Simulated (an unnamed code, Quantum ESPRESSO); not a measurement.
# Evanescent states of CsCl, caesium chloride type, lattice constant set to 4.137 Å, part 2 of 4

How good a tunnel barrier is CsCl, caesium chloride type, lattice constant set to 4.137 Å?

Quantum ESPRESSO 7.5; plane-wave DFT, LDA, GBRV ultrasoft pseudopotentials; cross-check by the unnamed code with PAW datasets.

So far. Step 2 (Self-consistent run): The run needed 7 iterations to bring the estimated error under 1e-09 Ry.

The structure was built from a prototype and need not be the compound's stable phase.

### Step 3. Complex bands with pwcond.x

Level of this step: complex band structure by pwcond; plane-wave DFT, LDA, GBRV ultrasoft pseudopotentials (Quantum ESPRESSO).

ikind = 0 solves one period of the crystal for all kz, real and complex, at each energy and k across. ewind and epsproj trim the two-dimensional plane-wave basis; nz1 sets the subslabs.

Input file cbs.in:

```
&inputcond
  outdir = './out'
  prefixl = 'scf'
  band_file = 'cbs'
  ikind = 0
  ewind = 4.0
  epsproj = 1e-05
  nz1 = 7
  energy0 = 7.44
  denergy = -0.24
/
4
  0.00000000 0.00000000 1.00000000
  0.50000000 0.00000000 1.00000000
  0.50000000 0.50000000 1.00000000
  0.25000000 0.00000000 1.00000000
40
```

Command:

```console
$ OMP_NUM_THREADS=1 mpirun -n 2 pwcond.x -in cbs.in > cbs.out
```

Output:

```text
[banner, memory and clock lines left out]
Program PWCOND v.7.5 starts

          URL

     ./out/scf.save/

     IMPORTANT: XC functional enforced from input :
     Exchange-correlation= PZ
                           (   1   1   0   0   0   0   0)
     Any further DFT definition will be discarded
     Please, verify this is what you really want

     Check: negative core charge=   -0.000001

     negative rho (up, down):  1.461E-02 0.000E+00
     Reading collected, re-writing distributed wavefunctions

===== INPUT FILE containing the left lead =====

     GEOMETRY:

     lattice parameter (alat)  =       7.8178  a.u.
     the volume                =     477.8077 (a.u.)^3
     the cross section         =      61.1179 (a.u.)^2
     l of the unit cell        =       1.0000 (alat)
     number of atoms/cell      =            2
     number of atomic types    =            2

     crystal axes: (cart. coord. in units of alat)
               a(1) = (  1.0000  0.0000  0.0000 )
               a(2) = (  0.0000  1.0000  0.0000 )
               a(3) = (  0.0000  0.0000  1.0000 )

   Cartesian axes

     site n.     atom                  positions (alat units)
          1        Cs     tau(  1)=(  0.0000  0.0000  1.0000  )
          2        Cl     tau(  2)=(  0.5000  0.5000  0.5000  )

     nr1s                      =           32
     nr2s                      =           32
     nr3s                      =           32
     nr1sx                     =           32
     nr2sx                     =           32
     nr3sx                     =           32
     nr1                       =           36
     nr2                       =           36
     nr3                       =           36
     nr1x                      =           36
     nr2x                      =           36
     nr3x                      =           36

 _______________________________
  Radii of nonlocal spheres:

     type       ibeta     ang. mom.          radius (alat units)
       Cs         1         0                    0.2963
       Cs         2         0                    0.2963
       Cs         3         1                    0.2963
       Cs         4         1                    0.2963
       Cs         5         2                    0.2963
       Cs         6         2                    0.2963
       Cl         1         0                    0.1670
       Cl         2         0                    0.1670
       Cl         3         1                    0.1670
       Cl         4         1                    0.1670
       Cl         5         2                    0.1670
       Cl         6         2                    0.1670
----- General information -----

----- Complex band structure calculation -----

     nrx                       =           32
     nry                       =           32
     nz1                       =            7

     energy0               =         7.4E+00
     denergy               =        -2.4E-01
     nenergy               =         40
     ecut2d                =         4.0E+01
     ewind                 =         4.0E+00
     epsproj               =         1.0E-05

     number of k_|| points=    4
                       cryst. coord.
        k(    1) = (   0.0000000   0.0000000), wk =   0.2500000
        k(    2) = (   0.5000000   0.0000000), wk =   0.2500000
        k(    3) = (   0.5000000   0.5000000), wk =   0.2500000
        k(    4) = (   0.2500000   0.0000000), wk =   0.2500000
----- Information about left lead -----

     nocros                   =           18
     noins                    =           18
     norb                     =           54
     norbf                    =           54
     nrz                      =           32

      iorb      type   ibeta   ang. mom.   m       position (alat)
        1        1       1        0        1   taunew(   1)=(  0.0000  0.0000  0.0000)
        2        1       2        0        1   taunew(   2)=(  0.0000  0.0000  0.0000)
        3        1       3        1        1   taunew(   3)=(  0.0000  0.0000  0.0000)
        4        1       3        1        2   taunew(   4)=(  0.0000  0.0000  0.0000)
        5        1       3        1        3   taunew(   5)=(  0.0000  0.0000  0.0000)
        6        1       4        1        1   taunew(   6)=(  0.0000  0.0000  0.0000)
        7        1       4        1        2   taunew(   7)=(  0.0000  0.0000  0.0000)
        8        1       4        1        3   taunew(   8)=(  0.0000  0.0000  0.0000)
        9        1       5        2        1   taunew(   9)=(  0.0000  0.0000  0.0000)
       10        1       5        2        2   taunew(  10)=(  0.0000  0.0000  0.0000)
       11        1       5        2        3   taunew(  11)=(  0.0000  0.0000  0.0000)
       12        1       5        2        4   taunew(  12)=(  0.0000  0.0000  0.0000)
       13        1       5        2        5   taunew(  13)=(  0.0000  0.0000  0.0000)
       14        1       6        2        1   taunew(  14)=(  0.0000  0.0000  0.0000)
       15        1       6        2        2   taunew(  15)=(  0.0000  0.0000  0.0000)
       16        1       6        2        3   taunew(  16)=(  0.0000  0.0000  0.0000)
       17        1       6        2        4   taunew(  17)=(  0.0000  0.0000  0.0000)
       18        1       6        2        5   taunew(  18)=(  0.0000  0.0000  0.0000)
       19        2       1        0        1   taunew(  19)=(  0.5000  0.5000  0.5000)
       20        2       2        0        1   taunew(  20)=(  0.5000  0.5000  0.5000)
       21        2       3        1        1   taunew(  21)=(  0.5000  0.5000  0.5000)
       22        2       3        1        2   taunew(  22)=(  0.5000  0.5000  0.5000)
       23        2       3        1        3   taunew(  23)=(  0.5000  0.5000  0.5000)
       24        2       4        1        1   taunew(  24)=(  0.5000  0.5000  0.5000)
       25        2       4        1        2   taunew(  25)=(  0.5000  0.5000  0.5000)
       26        2       4        1        3   taunew(  26)=(  0.5000  0.5000  0.5000)
       27        2       5        2        1   taunew(  27)=(  0.5000  0.5000  0.5000)
       28        2       5        2        2   taunew(  28)=(  0.5000  0.5000  0.5000)
       29        2       5        2        3   taunew(  29)=(  0.5000  0.5000  0.5000)
       30        2       5        2        4   taunew(  30)=(  0.5000  0.5000  0.5000)
       31        2       5        2        5   taunew(  31)=(  0.5000  0.5000  0.5000)
       32        2       6        2        1   taunew(  32)=(  0.5000  0.5000  0.5000)
       33        2       6        2        2   taunew(  33)=(  0.5000  0.5000  0.5000)
       34        2       6        2        3   taunew(  34)=(  0.5000  0.5000  0.5000)
       35        2       6        2        4   taunew(  35)=(  0.5000  0.5000  0.5000)
       36        2       6        2        5   taunew(  36)=(  0.5000  0.5000  0.5000)
       37        1       1        0        1   taunew(  37)=(  0.0000  0.0000  1.0000)
       38        1       2        0        1   taunew(  38)=(  0.0000  0.0000  1.0000)
       39        1       3        1        1   taunew(  39)=(  0.0000  0.0000  1.0000)
       40        1       3        1        2   taunew(  40)=(  0.0000  0.0000  1.0000)
       41        1       3        1        3   taunew(  41)=(  0.0000  0.0000  1.0000)
       42        1       4        1        1   taunew(  42)=(  0.0000  0.0000  1.0000)
       43        1       4        1        2   taunew(  43)=(  0.0000  0.0000  1.0000)
       44        1       4        1        3   taunew(  44)=(  0.0000  0.0000  1.0000)
       45        1       5        2        1   taunew(  45)=(  0.0000  0.0000  1.0000)
       46        1       5        2        2   taunew(  46)=(  0.0000  0.0000  1.0000)
       47        1       5        2        3   taunew(  47)=(  0.0000  0.0000  1.0000)
       48        1       5        2        4   taunew(  48)=(  0.0000  0.0000  1.0000)
       49        1       5        2        5   taunew(  49)=(  0.0000  0.0000  1.0000)
       50        1       6        2        1   taunew(  50)=(  0.0000  0.0000  1.0000)
       51        1       6        2        2   taunew(  51)=(  0.0000  0.0000  1.0000)
       52        1       6        2        3   taunew(  52)=(  0.0000  0.0000  1.0000)
       53        1       6        2        4   taunew(  53)=(  0.0000  0.0000  1.0000)
       54        1       6        2        5   taunew(  54)=(  0.0000  0.0000  1.0000)
    k slab    z(k)  z(k+1)     crossing(iorb=1,norb)
    1   0.0000 0.0312 0.0312   111111111111111111000000000000000000000000000000000000
    2   0.0312 0.0625 0.0312   111111111111111111000000000000000000000000000000000000
    3   0.0625 0.0938 0.0312   111111111111111111000000000000000000000000000000000000
    4   0.0938 0.1250 0.0312   111111111111111111000000000000000000000000000000000000
    5   0.1250 0.1562 0.0312   111111111111111111000000000000000000000000000000000000
    6   0.1562 0.1875 0.0312   111111111111111111000000000000000000000000000000000000
    7   0.1875 0.2188 0.0312   111111111111111111000000000000000000000000000000000000
    8   0.2188 0.2500 0.0312   111111111111111111000000000000000000000000000000000000
    9   0.2500 0.2812 0.0312   111111111111111111000000000000000000000000000000000000
   10   0.2812 0.3125 0.0312   111111111111111111000000000000000000000000000000000000
   11   0.3125 0.3438 0.0312   000000000000000000111111111111111111000000000000000000
   12   0.3438 0.3750 0.0312   000000000000000000111111111111111111000000000000000000
   13   0.3750 0.4062 0.0312   000000000000000000111111111111111111000000000000000000
   14   0.4062 0.4375 0.0312   000000000000000000111111111111111111000000000000000000
   15   0.4375 0.4688 0.0312   000000000000000000111111111111111111000000000000000000
   16   0.4688 0.5000 0.0312   000000000000000000111111111111111111000000000000000000
   17   0.5000 0.5312 0.0312   000000000000000000111111111111111111000000000000000000
   18   0.5312 0.5625 0.0312   000000000000000000111111111111111111000000000000000000
   19   0.5625 0.5938 0.0312   000000000000000000111111111111111111000000000000000000
   20   0.5938 0.6250 0.0312   000000000000000000111111111111111111000000000000000000
   21   0.6250 0.6562 0.0312   000000000000000000111111111111111111000000000000000000
   22   0.6562 0.6875 0.0312   000000000000000000111111111111111111000000000000000000
   23   0.6875 0.7188 0.0312   000000000000000000000000000000000000111111111111111111
   24   0.7188 0.7500 0.0312   000000000000000000000000000000000000111111111111111111
   25   0.7500 0.7812 0.0312   000000000000000000000000000000000000111111111111111111
   26   0.7812 0.8125 0.0312   000000000000000000000000000000000000111111111111111111
   27   0.8125 0.8438 0.0312   000000000000000000000000000000000000111111111111111111
   28   0.8438 0.8750 0.0312   000000000000000000000000000000000000111111111111111111
   29   0.8750 0.9062 0.0312   000000000000000000000000000000000000111111111111111111
   30   0.9062 0.9375 0.0312   000000000000000000000000000000000000111111111111111111
   31   0.9375 0.9688 0.0312   000000000000000000000000000000000000111111111111111111
   32   0.9688 1.0000 0.0312   000000000000000000000000000000000000111111111111111111
 ngper, shell number =          193          29
 ngper, n2d =          193         111
---  E-Ef =    7.4400000  k =    0.0000000   0.0000000
---  ie =          1  ik =          1
 Nchannels of the left tip =            1
 Right moving states:
   k1(2pi/a)   k2(2pi/a)   E-Ef (eV)
   0.3343010   0.0000000   7.4400000
 Left moving states:
   k1(2pi/a)   k2(2pi/a)   E-Ef (eV)
  -0.3343010   0.0000000   7.4400000

---  E-Ef =    7.2000000  k =    0.0000000   0.0000000
---  ie =          2  ik =          1
 Nchannels of the left tip =            2
 Right moving states:
   k1(2pi/a)   k2(2pi/a)   E-Ef (eV)
   0.3115733   0.0000000   7.2000000
   0.4415265   0.0000000   7.2000000
 Left moving states:
   k1(2pi/a)   k2(2pi/a)   E-Ef (eV)
  -0.3115733   0.0000000   7.2000000
  -0.4415265   0.0000000   7.2000000
[... further energies and points left out ...]
---  E-Ef =   -1.6800000  k =    0.2500000   0.0000000
---  ie =         39  ik =          4
 Nchannels of the left tip =            0
 Right moving states:
   k1(2pi/a)   k2(2pi/a)   E-Ef (eV)
 Left moving states:
   k1(2pi/a)   k2(2pi/a)   E-Ef (eV)

---  E-Ef =   -1.9200000  k =    0.2500000   0.0000000
---  ie =         40  ik =          4
 Nchannels of the left tip =            0
 Right moving states:
   k1(2pi/a)   k2(2pi/a)   E-Ef (eV)
 Left moving states:
   k1(2pi/a)   k2(2pi/a)   E-Ef (eV)

Note: The following floating-point exceptions are signalling: IEEE_UNDERFLOW_FLAG IEEE_DENORMAL
Note: The following floating-point exceptions are signalling: IEEE_UNDERFLOW_FLAG IEEE_DENORMAL
```

Numbers from this step:

```
peak of the smallest κ at the zone centre : 0.351 Å⁻¹
energy of the peak at the zone centre     : 2.16 eV
peak of the smallest κ at (1/2, 0)        : 0.587 Å⁻¹
peak of the smallest κ at (1/2, 1/2)      : 0.398 Å⁻¹
peak of the smallest κ at (1/4, 0)        : 0.496 Å⁻¹
```

K across = (0, 0) in the cell's reciprocal vectors; values within 0.0025 1/Å of each other count once, columns are sorted by size at each energy, a dash where no further value was kept. Table of Im kz of the slowest decaying states by energy, zero at the highest filled level of the SCF mesh:

```
energy (eV)  decay 1 (Å⁻¹)  decay 2 (Å⁻¹)  decay 3 (Å⁻¹)
      -1.92          0.388          0.588          0.746
      -1.44          0.224          0.586          0.691
      -0.96           0.58          0.601           1.34
      -0.48          0.413          0.571           1.29
      -0.24          0.054          0.565           1.26
       0.00          0.024          0.035          0.558
       0.24          0.178          0.453          0.551
       0.72          0.276          0.534          0.718
       1.20          0.322          0.515          0.947
       1.68          0.344          0.491          0.958
       2.16          0.351          0.465          0.954
       2.64          0.343          0.434          0.878
       2.88          0.335          0.417          0.837
       3.36          0.308          0.379          0.748
       3.84          0.264          0.332          0.645
       4.32          0.195          0.271          0.519
       4.80          0.181          0.343          0.861
       5.28           0.83           1.22           1.24
       5.76          0.796           1.17           1.18
       6.00          0.778           1.14           2.23
       6.48          0.168          0.737           1.07
       6.96          0.227          0.691           1.00
       7.44          0.104          0.233          0.638
```

K across = (0, 0) in the cell's reciprocal vectors. The Re kz of states that move upwards by energy, zero at the highest filled level of the SCF mesh:

```
energy (eV)  channel 1 (Å⁻¹)  channel 2 (Å⁻¹)  channel 3 (Å⁻¹)
      -1.92                -                -                -
      -1.68                -                -                -
      -1.20           -0.684                -                -
      -0.96           -0.502                -                -
      -0.72           -0.393                -                -
      -0.24           -0.195                -                -
       0.00                -                -                -
       0.24                -                -                -
       0.72                -                -                -
       0.96                -                -                -
       1.20                -                -                -
       1.68                -                -                -
       1.92                -                -                -
       2.16                -                -                -
       2.64                -                -                -
       2.88                -                -                -
       3.36                -                -                -
       3.60                -                -                -
       3.84                -                -                -
       4.32                -                -                -
       4.56                -                -                -
       4.80           0.0154                -                -
       5.28            0.110            0.209            0.216
       5.52            0.189            0.272            0.362
       5.76            0.244            0.323            0.477
       6.24            0.331            0.422                -
       6.48            0.369            0.473                -
       6.72            0.405            0.527                -
       7.20            0.473            0.671                -
       7.44            0.508                -                -
```

K across = (1/2, 0) in the cell's reciprocal vectors; values within 0.0025 1/Å of each other count once, columns are sorted by size at each energy, a dash where no further value was kept. Im kz of the slowest decaying states against energy, zero at the highest filled level of the SCF mesh:

```
energy (eV)  decay 1 (Å⁻¹)  decay 2 (Å⁻¹)  decay 3 (Å⁻¹)
      -1.92          0.343          0.756           1.00
      -1.68          0.296          0.728           0.97
      -1.44          0.218          0.696          0.912
      -1.20          0.658          0.845          0.945
      -0.96          0.608          0.764          0.911
      -0.72          0.536           0.66          0.877
      -0.48          0.304          0.454          0.507
      -0.24          0.067           0.25          0.602
       0.00          0.258          0.356          0.642
       0.24          0.425          0.441          0.492
       0.72          0.511          0.521           0.65
       0.96          0.539          0.543          0.678
       1.20          0.559          0.673          0.717
       1.44           0.57          0.573          0.655
       1.68          0.578          0.582          0.636
       1.92          0.584          0.588          0.619
       2.16          0.587          0.601           0.64
       2.40          0.584          0.587          0.626
       2.64          0.567          0.582          0.588
       2.88          0.549          0.574          0.587
       3.12          0.531          0.563          0.574
       3.36          0.512          0.549          0.553
       3.60          0.493          0.529          0.532
       3.84          0.472          0.504          0.512
       4.08          0.451          0.475          0.488
       4.32          0.429          0.444           0.46
       4.56          0.404          0.409          0.426
       4.80          0.368          0.378          0.386
       5.28          0.265          0.269          0.317
       5.52          0.163          0.189           0.28
       5.76          0.008          0.234          0.481
       6.00          0.168          0.465          0.524
       6.24          0.447          0.489          0.513
       6.48          0.117          0.428          0.451
       6.72          0.155          0.407           0.41
       6.96           0.16          0.362          0.384
       7.20          0.128          0.307          0.333
       7.44          0.222          0.238          0.261
```

K across = (1/2, 1/2) in the cell's reciprocal vectors; values within 0.0025 1/Å of each other count once, columns are sorted by size at each energy, a dash where no further value was kept. The Im kz of the slowest decaying states by energy, zero at the highest filled level of the SCF mesh:

```
energy (eV)  decay 1 (Å⁻¹)  decay 2 (Å⁻¹)  decay 3 (Å⁻¹)
      -1.92          0.433           0.45          0.561
      -1.44          0.282          0.308          0.563
      -0.96          0.561           1.55           2.04
      -0.48          0.556           1.51           2.00
      -0.24          0.247          0.552           1.49
       0.00          0.103          0.351          0.548
       0.24          0.213          0.419          0.542
       0.72           0.31          0.511          0.529
       1.20          0.358          0.513          0.573
       1.68          0.384          0.494           0.62
       2.16          0.396          0.471          0.658
       2.64          0.397          0.445           0.69
       2.88          0.394           0.43          0.705
       3.36           0.38          0.397          0.736
       3.84          0.358           0.78          0.961
       4.32          0.312          0.324           0.84
       4.80          0.252          0.277          0.804
       5.28          0.168          0.204          0.764
       5.76           0.01          0.717           1.47
       6.00          0.691           1.45           1.52
       6.48           0.63           1.40           1.47
       6.96          0.553           1.35           1.41
       7.44          0.441           1.29           1.35
```

(Continued in part 3 of 4.)

[Logs are printed without paths, hosts, clocks, repeated set-up lines and the standing remarks that a program may print on its own settings, such as how far it seeks lower states.]

[Hosts, paths, dates, database ids (printed as entryN), source tags and the programs' standing remarks are cut or masked in the printed files.]

[Maps of the electrostatic potential energy from the unnamed code leave out the sawtooth potential of an applied field or a dipole correction, so their vacuum need not be flat; planar profiles and work functions include it.]
